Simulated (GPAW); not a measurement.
# Dielectric function and optical constants of SrVO3

Aim: the dielectric function of SrVO3, and the optical constants that follow from it.

Method: DFT, RPBE, plane-wave PAW (GPAW data sets), scalar-relativistic, RPA, optical limit, in GPAW 26.7.0.

### 1. The starting structure

Symmetry: Pm-3m, No. 221, cubic system. The conventional cell has a = 3.841 Å, b = 3.841 Å, c = 3.841 Å, α = 90.00°, β = 90.00°, γ = 90.00°. Nearest to Sr lie 12 O at 2.72 Å. V has 6 O at 1.92 Å nearest. O has 2 V at 1.92 Å and 4 Sr at 2.72 Å nearest. Farther neighbours and most contacts between anions are not listed.

Structure file:

```cif
data_structure
_symmetry_space_group_name_H-M 'P 1'
_symmetry_Int_Tables_number 1
_cell_length_a 3.8409
_cell_length_b 3.8409
_cell_length_c 3.8409
_cell_angle_alpha 90.000
_cell_angle_beta 90.000
_cell_angle_gamma 90.000
_cell_volume 56.66
loop_
_atom_site_label
_atom_site_type_symbol
_atom_site_fract_x
_atom_site_fract_y
_atom_site_fract_z
_atom_site_occupancy
Sr1 Sr 0.50000 0.50000 0.50000 1
V2 V 0.00000 0.00000 0.00000 1
O3 O 0.00000 0.00000 0.50000 1
O4 O 0.00000 0.50000 0.00000 1
O5 O 0.50000 0.00000 0.00000 1
```

### 2. Ground state

The self-consistent density comes first; it also tells whether there is a gap, which decides the occupations and the need for a Drude term.

This step: DFT, RPBE, plane-wave PAW (GPAW data sets), scalar-relativistic, ground state (GPAW 26.7.0).

Input file gs.py:

```python
from ase import Atoms
from ase.dft.bandgap import bandgap
from gpaw import GPAW, PW, FermiDirac

atoms = Atoms(['Sr', 'V', 'O', 'O', 'O'],
              cell=[[3.840900000000, 0.000000000000, 0.000000000000],
                    [0.000000000000, 3.840900000000, 0.000000000000],
                    [0.000000000000, 0.000000000000, 3.840900000000]],
              scaled_positions=[[0.500000000000, 0.500000000000, 0.500000000000],
                                [0.000000000000, 0.000000000000, 0.000000000000],
                                [0.000000000000, 0.000000000000, 0.500000000000],
                                [0.000000000000, 0.500000000000, 0.000000000000],
                                [0.500000000000, 0.000000000000, 0.000000000000]],
              pbc=[True, True, True])
atoms.set_initial_magnetic_moments([0.0, 2.0, 0.0, 0.0, 0.0])
atoms.calc = GPAW(mode=PW(450), xc='RPBE', kpts={'size': (6, 6, 6), 'gamma': True},
                  occupations=FermiDirac(0.05), maxiter=150, txt='gs.txt')
print('energy (eV)', atoms.get_potential_energy())
print('Fermi level (eV)', atoms.calc.get_fermi_level())
print('valence electrons', atoms.calc.get_number_of_electrons())
print('gap (eV)', bandgap(atoms.calc, output=None)[0])
print('direct gap (eV)', bandgap(atoms.calc, direct=True, output=None)[0])
print('moments', atoms.get_magnetic_moments().round(3).tolist())
atoms.calc.write('gs.gpw')
```

Launch:

```sh
> OMP_NUM_THREADS=1 python gs.py
```

Numbers of over 12 decimals in the logs are rounded to 6 here.

The log of the run:

```text
__  _  _
 | _ |_)|_||  |
 |__||  | ||/\| - 26.7.0

Versions:
  Python: 3.12.14
  ASE:    3.29.0
  Numpy:  2.5.5
  Scipy:  1.18.1
  Libxc:  7.0.0

Input parameters:
  mode=PW(ecut=450.000000),
  kpts=MonkhorstPack(size=(6, 6, 6), gamma=True),
  maxiter=150,
  occupations=Occupations(name='fermi-dirac', width=0.05, fixmagmom=False),
  xc=XC(name='RPBE')

Diagonalizing LCAO Hamiltonian
Converting LCAO to pw mode
   .--------.
  /|        |
 * |        |
 | |   Sr   |
 | |        |
 O .--------.
 |O        /
 V---O----*

Atoms  # Å, Bohr magnetons
|   | symbol |        x |        y |        z |    initial magnetic moments |
| 0 |     Sr | 1.920450 | 1.920450 | 1.920450 | ( 0.0000,  0.0000,  0.0000) |
| 1 |      V | 0.000000 | 0.000000 | 0.000000 | ( 0.0000,  0.0000,  2.0000) |
| 2 |      O | 0.000000 | 0.000000 | 1.920450 | ( 0.0000,  0.0000,  0.0000) |
| 3 |      O | 0.000000 | 1.920450 | 0.000000 | ( 0.0000,  0.0000,  0.0000) |
| 4 |      O | 1.920450 | 0.000000 | 0.000000 | ( 0.0000,  0.0000,  0.0000) |

Unit cell  # Å
| periodic |        x |        y |        z |  lengths |    angles |
|      yes | 3.840900 | 0.000000 | 0.000000 | 3.840900 | 90.000000 |
|      yes | 0.000000 | 3.840900 | 0.000000 | 3.840900 | 90.000000 |
|      yes | 0.000000 | 0.000000 | 3.840900 | 3.840900 | 90.000000 |

Number of symmetries: 48
Symmetry operations  # r_c * U_cc + t_c -> r_c
|    | kind |            matrix            |
|  0 |  E   |  1, 0, 0,  0, 1, 0,  0, 0, 1 |
|  1 |  σ   |  1, 0, 0,  0, 1, 0,  0, 0,-1 |
|  2 |  σ   |  1, 0, 0,  0, 0, 1,  0, 1, 0 |
|  3 |  C4  |  1, 0, 0,  0, 0, 1,  0,-1, 0 |
|  4 |  C4  |  1, 0, 0,  0, 0,-1,  0, 1, 0 |
|  5 |  σ   |  1, 0, 0,  0, 0,-1,  0,-1, 0 |
|  6 |  σ   |  1, 0, 0,  0,-1, 0,  0, 0, 1 |
|  7 |  C2  |  1, 0, 0,  0,-1, 0,  0, 0,-1 |
|  8 |  σ   |  0, 1, 0,  1, 0, 0,  0, 0, 1 |
|  9 |  C2  |  0, 1, 0,  1, 0, 0,  0, 0,-1 |
| 10 |  C3  |  0, 1, 0,  0, 0, 1,  1, 0, 0 |
| 11 |  S6  |  0, 1, 0,  0, 0, 1, -1, 0, 0 |
| 12 |  S6  |  0, 1, 0,  0, 0,-1,  1, 0, 0 |
| 13 |  C3  |  0, 1, 0,  0, 0,-1, -1, 0, 0 |
| 14 |  C4  |  0, 1, 0, -1, 0, 0,  0, 0, 1 |
| 15 |  S4  |  0, 1, 0, -1, 0, 0,  0, 0,-1 |
| 16 |  C3  |  0, 0, 1,  1, 0, 0,  0, 1, 0 |
| 17 |  S6  |  0, 0, 1,  1, 0, 0,  0,-1, 0 |
| 18 |  σ   |  0, 0, 1,  0, 1, 0,  1, 0, 0 |
| 19 |  C4  |  0, 0, 1,  0, 1, 0, -1, 0, 0 |
| 20 |  C2  |  0, 0, 1,  0,-1, 0,  1, 0, 0 |
| 21 |  S4  |  0, 0, 1,  0,-1, 0, -1, 0, 0 |
| 22 |  S6  |  0, 0, 1, -1, 0, 0,  0, 1, 0 |
| 23 |  C3  |  0, 0, 1, -1, 0, 0,  0,-1, 0 |
| 24 |  S6  |  0, 0,-1,  1, 0, 0,  0, 1, 0 |
| 25 |  C3  |  0, 0,-1,  1, 0, 0,  0,-1, 0 |
| 26 |  C4  |  0, 0,-1,  0, 1, 0,  1, 0, 0 |
| 27 |  σ   |  0, 0,-1,  0, 1, 0, -1, 0, 0 |
| 28 |  S4  |  0, 0,-1,  0,-1, 0,  1, 0, 0 |
| 29 |  C2  |  0, 0,-1,  0,-1, 0, -1, 0, 0 |
| 30 |  C3  |  0, 0,-1, -1, 0, 0,  0, 1, 0 |
| 31 |  S6  |  0, 0,-1, -1, 0, 0,  0,-1, 0 |
| 32 |  C4  |  0,-1, 0,  1, 0, 0,  0, 0, 1 |
| 33 |  S4  |  0,-1, 0,  1, 0, 0,  0, 0,-1 |
| 34 |  S6  |  0,-1, 0,  0, 0, 1,  1, 0, 0 |
| 35 |  C3  |  0,-1, 0,  0, 0, 1, -1, 0, 0 |
| 36 |  C3  |  0,-1, 0,  0, 0,-1,  1, 0, 0 |
| 37 |  S6  |  0,-1, 0,  0, 0,-1, -1, 0, 0 |
| 38 |  σ   |  0,-1, 0, -1, 0, 0,  0, 0, 1 |
| 39 |  C2  |  0,-1, 0, -1, 0, 0,  0, 0,-1 |
| 40 |  σ   | -1, 0, 0,  0, 1, 0,  0, 0, 1 |
| 41 |  C2  | -1, 0, 0,  0, 1, 0,  0, 0,-1 |
| 42 |  C2  | -1, 0, 0,  0, 0, 1,  0, 1, 0 |
| 43 |  S4  | -1, 0, 0,  0, 0, 1,  0,-1, 0 |
| 44 |  S4  | -1, 0, 0,  0, 0,-1,  0, 1, 0 |
| 45 |  C2  | -1, 0, 0,  0, 0,-1,  0,-1, 0 |
| 46 |  C2  | -1, 0, 0,  0,-1, 0,  0, 0, 1 |
| 47 |  i   | -1, 0, 0,  0,-1, 0,  0, 0,-1 |

BZ-sampling:
  Number of BZ points: 216
  Number of IBZ points: 20

  Monkhorst-Pack size: [6, 6, 6]
  Monkhorst-Pack shift: [0.083333, 0.083333, 0.083333]

K-points  # in reciprocal-cell coordinates
|     |                                coordinates |     weight |
|   0 | (  0.00000000,   0.00000000,   0.00000000) | 0.00462963 |
|   1 | (  0.16666667,   0.00000000,   0.00000000) | 0.02777778 |
|   2 | (  0.16666667,   0.16666667,   0.00000000) | 0.05555556 |
|   3 | (  0.16666667,   0.16666667,   0.16666667) | 0.03703704 |
|   4 | (  0.33333333,   0.00000000,   0.00000000) | 0.02777778 |
|   5 | (  0.33333333,   0.16666667,   0.00000000) | 0.11111111 |
|   6 | (  0.33333333,   0.16666667,   0.16666667) | 0.11111111 |
|   7 | (  0.33333333,   0.33333333,   0.00000000) | 0.05555556 |
|   8 | (  0.33333333,   0.33333333,   0.16666667) | 0.11111111 |
|   9 | (  0.33333333,   0.33333333,   0.33333333) | 0.03703704 |
| ... |                                            |            |
|  19 | (  0.50000000,   0.50000000,   0.50000000) | 0.00462963 |

Plane wave coefficients: 1253
Cutoff: 450.000000 eV

Spin-components: 2 (collinear spins)
Bands:           30
Projectors:      26
Spin-degeneracy: 1
Datatype:        complex128

Parallelization:
  kpt:    1
  domain: 1
  band:   1

Density:
  Valence electrons: 41.0
  Components: 2
  Grid points: [20 20 20]
  Charge: 0.0  # |e|

Potential:
  Grid points: [20 20 20]

species:
  Sr:
    name:    Strontium
    id:
    Z:       38.0
    valence: 10
    core:    28
    charge:  0.0  # [|e|]
    compensation charges:
      type: gauss
      rc: 0.40  # [Å]
      lmax: 2
    cutoffs:
      filter: 2.39  # [Å]
      core: 1.85  # [Å]
    projectors
    | kind |    occ | energy [eV] | rcut [Å] |
    |   4s |  2.000 |     -40.924 |    1.291 |
    |   5s |  2.000 |      -3.484 |    1.291 |
    |   4p |  6.000 |     -22.868 |    1.291 |
    |    p |        |       4.343 |    1.291 |
    |    d |        |       0.000 |    1.254 |

    Using partial waves for Sr as LCAO basis

  V:
    name:    Vanadium
    id:
    Z:       23.0
    valence: 13
    core:    10
    charge:  0.0  # [|e|]
    compensation charges:
      type: gauss
      rc: 0.37  # [Å]
      lmax: 2
    cutoffs:
      filter: 2.14  # [Å]
      core: 0.96  # [Å]
    projectors
    | kind |    occ | energy [eV] | rcut [Å] |
    |   3s |  2.000 |     -70.322 |    1.254 |
    |   4s |  2.000 |      -4.648 |    1.254 |
    |   3p |  6.000 |     -44.073 |    1.281 |
    |   4p |  0.000 |      -1.446 |    1.281 |
    |   3d |  3.000 |      -5.111 |    1.169 |
    |    d |        |      22.100 |    1.169 |

    Using partial waves for V as LCAO basis

  O:
    name:    Oxygen
    id:
    Z:       8.0
    valence: 6
    core:    2
    charge:  0.0  # [|e|]
    compensation charges:
      type: gauss
      rc: 0.21  # [Å]
      lmax: 2
    cutoffs:
      filter: 1.17  # [Å]
      core: 0.83  # [Å]
    projectors
    | kind |    occ | energy [eV] | rcut [Å] |
    |   2s |  2.000 |     -24.041 |    0.688 |
    |   2p |  4.000 |      -8.984 |    0.598 |
    |    s |        |       3.170 |    0.688 |
    |    p |        |      18.228 |    0.598 |
    |    d |        |       0.000 |    0.619 |

    Using partial waves for O as LCAO basis

Reference energy: -118458.081328  # eV

eigensolver:
  PPCG
  Converge bands: occupied
  niter=2

density mixing:
  MSR1-Mixer
  Pratt-step length: 0.05
  Maximum mixing coefficient: 0.75
  Old densities: 10
  SVD Regularization: 0.005
  Good broyden scale: 1.0
  Trust region scale: 1.0
  Backstep threshold: 4.0
  History deletion threshold: 6.0
  Fourier metric: weight=20.0, sigma=0.015

occupation numbers:
  Fermi-Dirac:
    width: 0.0500  # eV

poisson solver:
  ecut: 3600.000000  # eV

xc functional:
  name: RPBE with 2 nearest neighbor stencil

convergence criteria:
- Maximum [total energy] change in last 3 cyles: 0.0005 eV / valence electron
- Maximum integral of absolute [dens]ity change: 0.0001 electrons / valence electron
- Maximum integral of absolute [eigenst]ate change: 4e-08 eV^2 / valence electron
maximum number of iterations: 150

SCF iterations
|iter     |      energy | eigst |  dens |  magmom |
|iter:   1||  -38.501416 | +0.18 |       |  +2.0057|
|iter:   2||  -36.982671 | -1.54 | -0.84 |  +1.9554|
|iter:   3||  -34.557967 | -0.60 | -0.90 |  +1.5225|
|iter:   4||  -34.393151 | -1.56 | -1.29 |  +1.3202|
|iter:   5||  -34.383279 | -2.26 | -1.44 |  +1.0441|
|iter:   6||  -34.410498 | -3.21 | -1.86 |  +0.8102|
|iter:   7||  -34.433080 | -3.14 | -2.27 |  +0.5813|
|iter:   8||  -34.433107 | -3.27 | -2.32 |  +0.3473|
|iter:   9||  -34.437543c| -4.12 | -2.58 |  +0.4682|
|iter:  10||  -34.437793c| -5.06 | -3.18 |  +0.5099|
|iter:  11||  -34.437687c| -5.52 | -3.35 |  +0.4864|
|iter:  12||  -34.437720c| -6.98 | -4.00c|  +0.4895|
|iter:  13||  -34.437720c| -7.69c| -4.56c|  +0.4895|

Converged in 13 steps
SCF loop duration: 26.595 s (2.046 s/step)
Energy contributions relative to reference atoms: (reference = -118458.081328)

Energy contributions:
  Kinetic:          21.810829
  Coulomb:         -20.523992
  Zero:             -0.296049
  External:          0.000000
  Xc:              -35.422330
  Entropy:          -0.012356
  Spinorbit:         0.000000
  ----------------------------
  Free energy:     -34.443897
  Extrapolated:    -34.437720

dipole moment: (-31.140749, -31.140749, -31.140749)  # |e|*Ang

Total magnetic moment: (0.000000, 0.000000, 0.489463)

Local magnetic moments
|        x |        y |         z |
| 0.000000 | 0.000000 |  0.000614 |  # Sr   0
| 0.000000 | 0.000000 |  0.466961 |  # V    1
| 0.000000 | 0.000000 | -0.006229 |  # O    2
| 0.000000 | 0.000000 | -0.006229 |  # O    3
| 0.000000 | 0.000000 | -0.006229 |  # O    4

Fermi level: 8.870
Eigenvalues  # (at kpt = [0.000, 0.000, 0.000])
| band index |      eig [eV] | occ [0-1] |      eig [eV] | occ [0-1] |
|          0 |       -57.382 |     1.000 |       -56.875 |     1.000 |
|        ... |               |           |               |           |
|         15 |         5.627 |     1.000 |         5.620 |     1.000 |
|         16 |         5.627 |     1.000 |         5.620 |     1.000 |
|         17 |         6.453 |     1.000 |         6.436 |     1.000 |
|         18 |         6.453 |     1.000 |         6.436 |     1.000 |
|         19 |         6.453 |     1.000 |         6.436 |     1.000 |
|         20 |         7.673 |     1.000 |         8.252 |     1.000 |
|         21 |         7.673 |     1.000 |         8.252 |     1.000 |
|         22 |         7.673 |     1.000 |         8.252 |     1.000 |
|         23 |        10.030 |     0.000 |        10.301 |     0.000 |
|         24 |        10.030 |     0.000 |        10.301 |     0.000 |
|         25 |        12.609 |     0.000 |        12.608 |     0.000 |
|         26 |        12.609 |     0.000 |        12.608 |     0.000 |
|         27 |        13.746 |     0.000 |        13.769 |     0.000 |
|         28 |        15.472 |     0.000 |        15.522 |     0.000 |
|         29 |        15.472 |     0.000 |        15.522 |     0.000 |

No gap
No difference between direct/indirect transitions

--- standard output ---
energy (eV) -34.437720
Fermi level (eV) 8.869900
valence electrons 41.0
gap (eV) 0.0
direct gap (eV) 0.0
moments [0.001, 0.467, -0.006, -0.006, -0.006]
```

Run time: 29 s. Hardware: 1 thread of Arm Neoverse V2, shared host; peak memory 0.17 GiB.

This step gave:

| Quantity | Value |
| --- | --- |
| energy | -34.44 eV |
| Fermi energy | 8.870 eV |
| electrons | 41 |
| site moments | 0.001, 0.467, -0.006, -0.006, -0.006 μB |

There are states at the Fermi level within the smearing, so the occupations stay smeared and the carriers get a Drude term.

### 3. Bands for the response

At the fixed density, many empty bands are solved on the mesh of the response, since the spectrum sums over them.

This step: DFT, RPBE, plane-wave PAW (GPAW data sets), scalar-relativistic, bands at fixed density (GPAW 26.7.0).

Input file nscf.py:

```python
from ase.dft.bandgap import bandgap
from gpaw import GPAW, FermiDirac

calc = GPAW('gs.gpw').fixed_density(kpts={'size': (8, 8, 8), 'gamma': True}, nbands=48, convergence={'bands': 42},
                                    occupations=FermiDirac(0.05), txt='nscf.txt')
print('gap (eV)', bandgap(calc, output=None)[0])
print('direct gap (eV)', bandgap(calc, direct=True, output=None)[0])
print('top band over the Fermi level (eV)', min(calc.get_eigenvalues(kpt=k)[41] for k in range(len(calc.get_ibz_k_points()))) - calc.get_fermi_level())
calc.write('full.gpw', mode='all')
```

Launch:

```sh
> OMP_NUM_THREADS=1 python nscf.py
```

The log of the run:

```text
Diagonalizing LCAO Hamiltonian
Converting LCAO to pw mode
convergence criteria:
- Maximum integral of absolute [eigenst]ate change: 4e-08 eV^2 / valence electron
maximum number of iterations: 150

SCF iterations
|iter     |      energy | eigst |  dens |  magmom |
|iter:   1||             | +2.93 |       |  +0.4895|
|iter:   2||             | +1.84 |       |  +0.4895|
|iter:   3||             | +0.89 |       |  +0.4895|
|iter:   4||             | -0.21 |       |  +0.4895|
|iter:   5||             | -1.19 |       |  +0.4895|
|iter:   6||             | -2.30 |       |  +0.4895|
|iter:   7||             | -3.25 |       |  +0.4895|
|iter:   8||             | -4.33 |       |  +0.4895|
|iter:   9||             | -5.24 |       |  +0.4895|
|iter:  10||             | -6.31 |       |  +0.4895|
|iter:  11||             | -7.14 |       |  +0.4895|
|iter:  12||             | -7.74c|       |  +0.4895|
SCF steps: 12
  __  _  _
 | _ |_)|_||  |
 |__||  | ||/\| - 26.7.0

Versions:
  Python: 3.12.14
  ASE:    3.29.0
  Numpy:  2.5.5
  Scipy:  1.18.1
  Libxc:  7.0.0

Input parameters:
  mode=PW(ecut=450.000000),
  convergence={'bands': 42},
  gpts=array([20, 20, 20]),
  kpts=MonkhorstPack(size=(8, 8, 8), gamma=True),
  maxiter=150,
  nbands=48,
  occupations=Occupations(name='fermi-dirac', width=0.05, fixmagmom=False),
  parallel={},
  xc=XC(name='RPBE')

--- standard output ---
gap (eV) 0.0
direct gap (eV) 0.0
top band over the Fermi level (eV) 20.762140
```

The job ended after 60 s (1 thread; peak memory 0.24 GiB).

(Continued in part 2 of 2.)

[Machine, clock and banner lines and Python warnings are left out of the logs.]

[Logs are printed without paths, hosts, clocks, repeated set-up lines and the standing remarks that a program may print on its own settings, such as how far it seeks lower states.]

[Hosts, paths, dates, database ids (printed as entryN), source tags and the programs' standing remarks are cut or masked in the printed files.]
